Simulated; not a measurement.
Computed results, one entry a study.

### Cu in Ru(0001), 2x2: scattering by a point defect

The cell holds 64 atoms: 63 Ru and 1 Cu. Its edges and angles: a = 5.412 Å, b = 5.412 Å, c = 34.255 Å, α = 90.0°, β = 90.0°, γ = 120.0°. It derives from Ru. Regions: lead, 40 atoms (40 Ru); scattering region, 24 atoms (23 Ru and 1 Cu). The structure is stacked along c, and the current runs across the ab planes.

| Quantity | Value |
| --- | --- |
| method | plane-wave DFT, PBE, PAW files; relaxation with the lead's layers held; PAW set soft_1 (and 2 further levels or steps) |
| program | unnamed code |
| settings of one run | cutoff 420 eV, 5×5×1 k-mesh, Fermi-Dirac occupations, smearing width 0.1 eV, face Ru(0001), defect Cu, site substitutional, lateral cell 2x2, PAW set soft 1 |
| cost | 3 runs, 21 min in all on 4 threads of Arm Neoverse V1, shared host (the runs of this entry) |
| notes | This run has no spin polarisation although its electron count is odd. The program’s warnings: symmetry narrowed by constraints. |
| share of channels that pass, rigid | 0.614 |
| area resistance, rigid | 0.348 fΩ m² |
| resistivity per at.% from the area resistance, times 3/4, rigid | 4.88 µΩ cm |
| share of channels that pass, relaxed | 0.617 |
| area resistance, relaxed | 0.369 fΩ m² |
| resistivity per at.% from the area resistance, times 3/4, relaxed | 5.17 µΩ cm |

The plane of defects adds 0.37 fΩ m². Scaled to one atomic per cent that is 6.9 µΩ cm as it stands and 5.2 with the factor 3/4 for isotropic scattering on a spherical Fermi surface; with the reflection in place of the resistance taken as linear in the density it would be 3.2. These are rough estimates of the dilute value, not bounds. One Cu in each 2x2 cell reflects 38 % of the lead's channels.

[Hosts, paths, dates, database ids (printed as entryN), source tags and the programs' standing remarks are cut or masked in the printed files.]
